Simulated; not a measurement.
**Cl-GeGe-Cl chair monolayer in a perpendicular field**

Aim: how the Cl-GeGe-Cl chair monolayer screens a field along its normal, and what the field does to its bands. A positive field points along +c.

Method: plane-wave DFT, PBE-D3(BJ), built-in PAW, in the first sound run; inputs show where later runs differ.

**1. The starting structure**

The cell holds 4 atoms: 2 Cl and 2 Ge. Cell: a = 3.960 Å, b = 3.960 Å, c = 23.240 Å, α = 90.0°, β = 90.0°, γ = 120.0°. Vacuum lies along c.

**2. Relaxing the slab**

The starting cell is a guess, so the in-plane lattice and the atoms are relaxed first, with the slab cut off from its images along the normal. The program lengthens the vector along the normal by itself, so c and the volume that it reports differ from the typed ones.

Input file input.yaml:

```yaml
crystal:
  lattice:
    - [3.96, 0.0, 0.0]
    - [-1.98, 3.429460599, 0.0]
    - [0.0, 0.0, 23.24]
  atoms:
    - { symbol: Cl, position: [0.6666666667, 0.3333333333, 0.3872633391] }
    - { symbol: Ge, position: [0.6666666667, 0.3333333333, 0.482788296] }
    - { symbol: Ge, position: [0.3333333333, 0.6666666667, 0.517211704] }
    - { symbol: Cl, position: [0.3333333333, 0.6666666667, 0.6127366609] }
  periodic: [true, true, false]
kpoints:
  mp_grid: { grid: [12, 12, 1] }
hamiltonian:
  xc: pbe
  dispersion: d3bj
scf:
  occupations: { method: fermi_dirac, width: 0.05 }
  convergence: { dr2_threshold: 1.0e-09 }
relax:
  f_tol: 0.004
  max_steps: 90
  cell: {}
output:
  write_potential: true
  write_density: true
  volumetric_format: npy
```

Launch:

```bash
$ dft run input.yaml --threads 4 --pin off --max-ram 6144MiB --backend cpu --events-out ev --progress --plain --runs-dir out
```

Numbers of over 12 decimals in the logs are rounded to 6 here.

The log of the run:

```text
Warning: crystal.periodic: the lattice vector that does not repeat stood 0.000° off the slab's normal, 23.240 Å along it as the deck builds it. The run solves the slab on a vector along the normal, 34.280 Å long, with every atom where it was (on the deck's vector they left 18.00 Å outside them, and the widest stretch free of ions among them is 2.22 Å). A fractional position that the run reports is one of the run's ce [...]
Warning: relax.cell: scf.convergence.dr2_threshold = 1e-9 eV is looser than the 1.72222566699e-10 eV advised for a relaxation that steers and ends on the stress (1e-10 eV for each atom of the cell: 4, times the square of relax.cell.stress_2d_tol = 0.05 N/m over 15.2 Å (the atoms' height at the walk's start and 5 Å past either face), 3.281e-2 GPa, over a crystal's default 0.05). What an SCF threshold leaves in a stress goes as its square root, and in the free energy as the threshold itself, and one threshold admits the most on a small cell: [figures from the program's tests cut] Set scf.convergence.dr2_threshold to 1.72222566699e-10 eV or tighter. [rest of the remark cut]
crystal.periodic: the lattice vector that does not repeat stood 0.000° off the slab's normal, 23.240 Å along it as the deck builds it. The run solves the slab on a vector along the normal, 34.280 Å long, with every atom where it was (on the deck's vector they left 18.00 Å outside them, and the widest stretch free of ions among them is 2.22 Å). A fractional position that the run reports is one of the run's cell, which [...]
Engine: dft, aarch64-unknown-linux-gnu
Pseudopotentials: kind: paw
Pseudopotential: Cl, paw, valence charge 7, recommended cutoff 420 eV (normal), Cl.paw
Pseudopotential: Ge, paw, valence charge 14, recommended cutoff 420 eV (normal), Ge.paw
Functional definition: PBE
  parameter kappa = 0.804
  parameter beta = 0.066725
  exchange = pbe_x(kappa = kappa, mu = beta*pi^2/3)
  correlation = pbe_c(beta = beta)
Crystal: 4 atoms, lattice volume = 465.545 Å³
Basis set: ecut = 420 eV, 9187 PW (Γ), exchange–correlation on 54×54×480 points (8 copies of the dense FFT grid, shifted against one another)
Bands: 26, of which v1, the nominal top of the filled ones, is band 21 counted from 1 (20 counted from 0)
Symmetry: 12 space group operations
Space group: P-3m1 (ITA 164), of the structure as read, at distance tolerance 7.8e-5 Å
k-points: 19 of 144
Non-local potential: Cl, projectors of the file, l = 0: 2, l = 1: 2, l = 2: 2
Non-local potential: Ge, projectors of the file, l = 0: 2, l = 1: 2, l = 2: 3, l = 3: 1
PAW form: soft (Blöchl's): semilocal exchange-correlation on the pseudo side does not see the compensation charge
PAW one-centre angular grid: Cl, 110 points (default); XC on 64 Gauss nodes
PAW one-centre angular grid: Ge, 590 points (default); XC on 64 Gauss nodes
Initial density: superposition of atomic densities (neutral atoms: chi_scale 0, normalization atom), corrected by the library's trained network
Initial wavefunctions: pseudopotential atomic-orbital guess
Functional: x = pbe(κ = 0.804, μ = 0.219515), c = pbe(β = 0.066725)
SCF iter   1: F=—  HF=-10751.637906 eV  |F-HF|=—  |Δ(HF+E_count)|=         —  Δρ=1.18e-3  dr2=2.73e-2  ethr=1.77e-3  ⟨swp⟩=10.9  Hψ=3081  notcnv=0
preconditioner: auto → Resta (q_TF=auto, 1.827 Å⁻¹)  ε∞=1.6  [insulator: Δε(μ)=0.947 eV  Ē_g=10.272 eV  σ=0.050 eV  W_gap=1.00  n_scr=18 (ndim 8)  ℏωp=8.1 eV  f_vac=0.754  D(μ)=0.00/eV (n_scr^D=0)  ε∞_Penn≈1.6  vacuum switching on, ρ_ref=7.7e-3 e/Å³]
SCF iter   2: F=—  HF=-10751.631791 eV  |F-HF|=—  |Δ(HF+E_count)|=   6.12e-3  Δρ=8.52e-4  dr2=5.80e-3  ethr=6.51e-5  ⟨swp⟩=3.5  Hψ=1269  notcnv=0  defer=10
SCF iter   3: F=—  HF=-10751.630401 eV  |F-HF|=—  |Δ(HF+E_count)|=   1.39e-3  Δρ=2.73e-4  dr2=5.06e-4  ethr=1.38e-5  ⟨swp⟩=3.2  Hψ=1021  notcnv=0  defer=10
SCF iter   4: F=—  HF=-10751.630391 eV  |F-HF|=—  |Δ(HF+E_count)|=   1.01e-5  Δρ=8.39e-5  dr2=2.61e-5  ethr=1.21e-6  ⟨swp⟩=2.1  Hψ=885  notcnv=0  defer=10
SCF iter   5: F=—  HF=-10751.630338 eV  |F-HF|=—  |Δ(HF+E_count)|=   5.29e-5  Δρ=2.64e-5  dr2=3.77e-6  ethr=6.20e-8  ⟨swp⟩=3.3  Hψ=1014  notcnv=0  defer=10
SCF iter   6: F=—  HF=-10751.630379 eV  |F-HF|=—  |Δ(HF+E_count)|=   4.15e-5  Δρ=6.47e-6  dr2=1.96e-7  ethr=8.98e-9  ⟨swp⟩=2.9  Hψ=986  notcnv=0  defer=10
SCF iter   7: F=—  HF=-10751.630380 eV  |F-HF|=—  |Δ(HF+E_count)|=   4.96e-7  Δρ=1.33e-6  dr2=6.96e-9  ethr=4.68e-10  ⟨swp⟩=2.8  Hψ=982  notcnv=0  defer=10
SCF iter   8: F=-10751.630380 eV  HF=-10751.630380 eV  |F-HF|=1.48e-9  |Δ(HF+E_count)|=   3.30e-9  Δρ=3.26e-7  dr2=5.44e-10  ethr=2.38e-12  ⟨swp⟩=11.0  Hψ=3624  notcnv=0
SCF 1 converged in 8 iterations: F = -10751.630380 eV  dr2 = 5.44e-10
  greatest PAW one-centre occupation: 0.998 electrons in one spin orbital (limit 2), on the Ge atom at site 2 (counted from 0), in its partial waves of l = 2
relax step   1: F+E_penalty+E_count = -10751.63037995 eV  Δ(F+E_penalty+E_count) = +0.000e0 eV  max|allowed force component| = 7.381e-1 eV/Å  Δτ_max = 0.0000 Å  P = +2.677 N/m  Ω = 465.545 Å³  fix = [c, alpha, beta]  reactions: c +0.000 N/m  (8 SCF iters, accepted)
Crystal: 4 atoms, lattice volume = 494.165 Å³
Basis set: ecut = 420 eV, 9655 PW (Γ), exchange–correlation on 54×54×480 points (8 copies of the dense FFT grid, shifted against one another)
Initial density: handed on by an earlier stage of this run
Initial wavefunctions: those handed on with the density
iter 1 solved again at ethr=1.63e-4 eV; its pass at ethr=3.10e-3 eV (dr2=6.84e-2 eV) is discarded
SCF iter   1: F=—  HF=-10751.763883 eV  |F-HF|=—  |Δ(HF+E_count)|=         —  Δρ=4.75e-3  dr2=7.06e-2  ethr=1.63e-4  ⟨swp⟩=2.0  Hψ=3424  notcnv=0
preconditioner: auto → Resta (q_TF=auto, 1.809 Å⁻¹)  ε∞=1.6  [insulator: Δε(μ)=0.362 eV  Ē_g=10.451 eV  σ=0.050 eV  W_gap=0.94  n_scr=36 (ndim 8)  ℏωp=7.8 eV  f_vac=0.766  D(μ)=0.02/eV (n_scr^D=0)  ε∞_Penn≈1.6  vacuum switching on, ρ_ref=7.9e-3 e/Å³]
SCF iter   2: F=—  HF=-10751.747233 eV  |F-HF|=—  |Δ(HF+E_count)|=   1.67e-2  Δρ=2.14e-3  dr2=1.03e-2  ethr=1.63e-4  ⟨swp⟩=2.4  Hψ=756  notcnv=0
SCF iter   3: F=—  HF=-10751.746793 eV  |F-HF|=—  |Δ(HF+E_count)|=   4.40e-4  Δρ=6.55e-4  dr2=1.43e-3  ethr=2.46e-5  ⟨swp⟩=2.5  Hψ=810  notcnv=0
SCF iter   4: F=—  HF=-10751.746830 eV  |F-HF|=—  |Δ(HF+E_count)|=   3.74e-5  Δρ=1.84e-4  dr2=3.96e-4  ethr=3.41e-6  ⟨swp⟩=3.6  Hψ=1014  notcnv=0
SCF iter   5: F=—  HF=-10751.746739 eV  |F-HF|=—  |Δ(HF+E_count)|=   9.15e-5  Δρ=4.16e-5  dr2=6.95e-6  ethr=9.44e-7  ⟨swp⟩=2.3  Hψ=677  notcnv=0
[...]
SCF iter   3: F=—  HF=-10751.773753 eV  |F-HF|=—  |Δ(HF+E_count)|=   2.80e-3  Δρ=4.58e-4  dr2=3.16e-3  ethr=2.90e-5  ⟨swp⟩=3.0  Hψ=824  notcnv=0
SCF iter   4: F=—  HF=-10751.773035 eV  |F-HF|=—  |Δ(HF+E_count)|=   7.18e-4  Δρ=1.17e-4  dr2=1.24e-4  ethr=7.53e-6  ⟨swp⟩=2.7  Hψ=696  notcnv=0
SCF iter   5: F=—  HF=-10751.772991 eV  |F-HF|=—  |Δ(HF+E_count)|=   4.37e-5  Δρ=2.70e-5  dr2=5.86e-6  ethr=2.96e-7  ⟨swp⟩=3.2  Hψ=884  notcnv=0
SCF iter   6: F=—  HF=-10751.772976 eV  |F-HF|=—  |Δ(HF+E_count)|=   1.46e-5  Δρ=5.67e-6  dr2=1.18e-7  ethr=1.40e-8  ⟨swp⟩=3.2  Hψ=965  notcnv=0
SCF iter   7: F=—  HF=-10751.773018 eV  |F-HF|=—  |Δ(HF+E_count)|=   4.17e-5  Δρ=1.68e-6  dr2=9.43e-9  ethr=2.80e-10  ⟨swp⟩=3.0  Hψ=1051  notcnv=0
SCF iter   8: F=-10751.773018 eV  HF=-10751.773018 eV  |F-HF|=2.31e-9  |Δ(HF+E_count)|=   1.57e-9  Δρ=3.23e-7  dr2=3.88e-10  ethr=2.38e-12  ⟨swp⟩=10.7  Hψ=3693  notcnv=0
SCF 3 converged in 8 iterations: F = -10751.773018 eV  dr2 = 3.88e-10
relax step   3: F+E_penalty+E_count = -10751.77301821 eV  Δ(F+E_penalty+E_count) = -2.630e-2 eV  max|allowed force component| = 2.507e-1 eV/Å  Δτ_max = 0.0469 Å  P = -0.335 N/m  Ω = 514.710 Å³  energy of the carried Pulay correction = -9.379e-4 eV  fix = [c, alpha, beta]  reactions: c -0.000 N/m  (8 SCF iters, accepted)
[...]
relax step   4: F+E_penalty+E_count = -10751.77835451 eV  Δ(F+E_penalty+E_count) = -5.336e-3 eV  max|allowed force component| = 3.936e-2 eV/Å  Δτ_max = 0.0159 Å  P = -0.023 N/m  Ω = 510.742 Å³  energy of the carried Pulay correction = -8.657e-4 eV  fix = [c, alpha, beta]  reactions: c -0.000 N/m  (7 SCF iters, accepted)
[...]
relax step   5: F+E_penalty+E_count = -10751.77843169 eV  Δ(F+E_penalty+E_count) = -7.718e-5 eV  max|allowed force component| = 8.599e-4 eV/Å  Δτ_max = 0.0021 Å  P = -0.002 N/m  Ω = 510.695 Å³  energy of the carried Pulay correction = -8.649e-4 eV  fix = [c, alpha, beta]  reactions: c -0.000 N/m  (6 SCF iters, accepted)
Basis set: ecut = 420 eV, 9829 PW (Γ), exchange–correlation on 60×60×480 points (8 copies of the dense FFT grid, shifted against one another)
Initial wavefunctions: pseudopotential atomic-orbital guess (no wavefunctions were taken with the density)
iter 1 solved again at ethr=9.45e-7 eV; its pass at ethr=3.10e-3 eV (dr2=3.97e-4 eV) is discarded
SCF iter   1: F=—  HF=-10751.717603 eV  |F-HF|=—  |Δ(HF+E_count)|=         —  Δρ=6.91e-4  dr2=6.78e-5  ethr=9.45e-7  ⟨swp⟩=4.5  Hψ=4734  notcnv=0
preconditioner: auto → LDOS  [insulator: Δε(μ)=0.168 eV  Ē_g=10.255 eV  σ=0.050 eV  W_gap=0.65  n_scr=48 (ndim 8)  ℏωp=7.7 eV  f_vac=0.763  D(μ)=0.12/eV (n_scr^D=2)  ε∞_Penn≈1.6  β→1.0]
SCF iter   2: F=—  HF=-10751.779985 eV  |F-HF|=—  |Δ(HF+E_count)|=   6.24e-2  Δρ=6.03e-5  dr2=5.61e-5  ethr=1.61e-7  ⟨swp⟩=3.2  Hψ=1000  notcnv=0
SCF iter   3: F=—  HF=-10751.779616 eV  |F-HF|=—  |Δ(HF+E_count)|=   3.70e-4  Δρ=4.82e-5  dr2=1.75e-5  ethr=1.34e-7  ⟨swp⟩=3.2  Hψ=812  notcnv=0
SCF iter   4: F=—  HF=-10751.779923 eV  |F-HF|=—  |Δ(HF+E_count)|=   3.07e-4  Δρ=1.21e-5  dr2=2.28e-7  ethr=4.18e-8  ⟨swp⟩=2.3  Hψ=660  notcnv=0
SCF iter   5: F=—  HF=-10751.779827 eV  |F-HF|=—  |Δ(HF+E_count)|=   9.54e-5  Δρ=3.36e-6  dr2=4.29e-8  ethr=5.43e-10  ⟨swp⟩=3.0  Hψ=1012  notcnv=0
SCF iter   6: F=—  HF=-10751.779833 eV  |F-HF|=—  |Δ(HF+E_count)|=   5.91e-6  Δρ=7.20e-7  dr2=1.32e-9  ethr=1.02e-10  ⟨swp⟩=2.9  Hψ=981  notcnv=0
SCF iter   7: F=-10751.779834 eV  HF=-10751.779834 eV  |F-HF|=6.99e-8  |Δ(HF+E_count)|=   7.74e-7  Δρ=1.97e-7  dr2=2.45e-10  ethr=2.38e-12  ⟨swp⟩=14.9  Hψ=3858  notcnv=0
SCF 6 converged in 7 iterations: F = -10751.779834 eV  dr2 = 2.45e-10
relax step   6: F+E_penalty+E_count = -10751.77983416 eV  Δ(F+E_penalty+E_count) = -1.402e-3 eV  max|allowed force component| = 1.218e-3 eV/Å  Δτ_max = 0.0000 Å  P = +0.019 N/m  Ω = 510.695 Å³  fix = [c, alpha, beta]  reactions: c +0.000 N/m  stress off target by 1.92e-2 N/m on what of the cell is left free  SCF on the basis re-selected at this cell (its energy is not comparable with the rows above)  (7 SCF iters)
basis re-selected at this cell: Δ(F+E_penalty+E_count) = -1.402e-3 eV, ΔP = +0.021 N/m vs the last step (what re-selecting the basis moved, of the pressure what is left beyond the Pulay correction that the steps carried, after the strain that the cell walked since its last selection, with what the two solves' SCF thresholds leave and, on support functions, any second-order correction that the steps lacked; it is no measure of the basis error at this ecutwfc). The dense FFT grid was sized anew with the basis: this SCF ran on 30×30×240 points, the steps before it on 27×27×240, so part of this shift can come from that change (see relax.cell in the input reference). [rest of the remark cut]
WARN: The output density's exchange-correlation potential varies sharply where the density is thin. Do not read a vacuum level from v_tot or v_xc, or from such a field of the output density. On a cell that repeats whose density bears no net charge and no dipole along the vacuum's axis use v_es (v_loc + v_h of the components); under efield.dipole_correction with no amplitude use v_es + v_field, which holds any externa [...]
SCF converged after 7 iterations
Free energy (F): -10751.779834 eV
Harris-Foulkes:  -10751.779834 eV  (|F-HF|=6.99e-8)
Internal energy: -10751.778714 eV  (E = F + TS)
E sigma→0 (E₀):  -10751.779274 eV
Entropy (-TS):   -0.001120 eV (-0.280 meV/atom)
Fermi energy:    -6.056908 eV
--- Per-component energies (eV) ---
  E_band       = -880.486260
  E_kinetic    = 542.133058
  E_local      = -78860.193482  (includes V_loc(G=0)·N_el)
  E_nonlocal   = 894.145146
  E_hartree    = 38766.366905
  E_xc         = -363.493168
  E_vxc        = -370.586245  (∫ρ·V_xc dr)
  E_paw        = -5357.913691  (= ΣΔE_a)
  E_vpaw       = -618.721499  (= ΣTr[D̂ρ^β])
  E_aug_tail   = 0.000833  (compensation charges beyond the density's cutoff)
  E_ewald      = 33627.781788
  E_disp       = -0.606103  (pairwise vdW)
  E_smearing   = -0.001120  (= −TS)
  E_closure    = 0.000000  (closes the sum)
  Σ components = -10751.779834   (vs F -10751.779834, Δ=0.00e0)
--- Forces (eV/Å), atoms counted from 1 ---
  atom   1  Cl     0.00000000     0.00000000     0.00121809
  atom   2  Ge     0.00000000     0.00000000    -0.00057934
  atom   3  Ge     0.00000000    -0.00000000     0.00057934
  atom   4  Cl     0.00000000    -0.00000000    -0.00121809
  max |Σ_I F_I| component: 2.17e-19 eV/Å
--- 2D stress c σ (N/m, compression-positive) ---
        0.019240       0.000000       0.000000
        0.000000       0.019240      -0.000000
        0.000000      -0.000000       0.000000
  P = ½ c Tr σ = 0.0192 N/m
--- Band table (eV; the first three rows and the last of 19) ---
  k-point 0: bands = [... 17 lower, -8.3270, -8.3270, -6.1718, -6.1718, -6.0048, -4.1186, -2.4001, -2.4001, ... 1 higher]
  k-point 1: bands = [... 17 lower, -8.3795, -8.3366, -7.0234, -6.2745, -5.0611, -4.0513, -2.4471, -2.1490, ... 1 higher]
  k-point 2: bands = [... 17 lower, -8.5144, -8.3654, -7.6803, -6.5043, -4.3904, -3.8737, -2.1960, -1.4978, ... 1 higher]
  k-point 18: bands = [... 17 lower, -8.9482, -8.5865, -8.5865, -7.8753, -2.4385, -2.4385, -0.5462, -0.4752, ... 1 higher]
  the weakly bound empty levels are not read free of the cell's end (no_gap_told)
--- Relaxed structure (5 steps of the walk, 5 accepted, 1 SCFs on fresh bases) ---
  F+E_penalty+E_count = -10751.77983416 eV   max|allowed force component| = 1.218e-3 eV/Å   (the final SCF, on the basis selected at the relaxed cell)
  cell:  # Å, volume = 510.6947 Å³
    - [4.147582, 0, 0]
    - [-2.073791, 3.591911, 0]
    - [0, 0, 34.279999997264]
  atoms:
    - { symbol: Cl, position: [0.666667, 0.333333, 0.265305] }
    - { symbol: Ge, position: [0.666667, 0.333333, 0.328872] }
    - { symbol: Ge, position: [0.333333, 0.666667, 0.349074] }
    - { symbol: Cl, position: [0.333333, 0.666667, 0.412641] }
```

Run time: 23 s. Hardware: 4 threads of Arm Neoverse V2, shared host; peak memory 0.95 GiB.

Relaxation path:

| step | energy less that of the first step (eV) | largest force component (eV/Å) | volume (Å³) |
| --- | --- | --- | --- |
| 1 | 0.0000 | 0.7381 | 465.55 |
| 2 | -0.1163 | 0.3709 | 494.17 |
| 3 | -0.1426 | 0.2507 | 514.71 |
| 4 | -0.1480 | 0.0394 | 510.74 |
| 5 | -0.1481 | 0.0009 | 510.69 |
| 6* | -0.1495 | 0.0012 | 510.69 |

Relaxation steps marked * repeat the geometry before them on a plane-wave basis chosen anew for their cell, so energy and pressure can jump there.

Forces are held to the 12 operations that the run works with; a distortion that breaks them can't arise in this run.

| cell as run | before | after | change |
| --- | --- | --- | --- |
| a (Å) | 3.960 | 4.148 | +4.7 % |
| b (Å) | 3.960 | 4.148 | +4.7 % |

The atoms that moved most (Å, along periodic axes as changes of fractional coordinates times the final cell, across vacuum about the mean position):

| atom | dx | dy | dz | length |
| --- | --- | --- | --- | --- |
| Cl1 | 0.000 | 0.000 | 0.095 | 0.095 |
| Cl4 | 0.000 | 0.000 | -0.095 | 0.095 |
| Ge3 | 0.000 | 0.000 | -0.054 | 0.054 |
| Ge2 | 0.000 | 0.000 | 0.054 | 0.054 |

Final coordinates:

```xyz
4
Lattice="4.1476 0.0000 0.0000 -2.0738 3.5919 0.0000 0.0000 0.0000 34.2800" Properties=species:S:1:pos:R:3
Cl    2.0738    1.1973    9.0947
Ge    2.0738    1.1973   11.2737
Ge    0.0000    2.3946   11.9663
Cl    0.0000    2.3946   14.1453
```

Numbers from this step:

```yaml
energy_at_zero_smearing: -10751.7793 eV
```

The lattice constant a goes from 3.960 to 4.148 Å.

[end of part 1 of 4]

[Logs are printed without paths, hosts, clocks, repeated set-up lines and the standing remarks that a program may print on its own settings, such as how far it seeks lower states.]

[Hosts, paths, dates, database ids (printed as entryN), source tags and the programs' standing remarks are cut or masked in the printed files.]

[Maps of the electrostatic potential energy from the program leave out the sawtooth potential of an applied field or a dipole correction, so their vacuum need not be flat; planar profiles and work functions include it.]
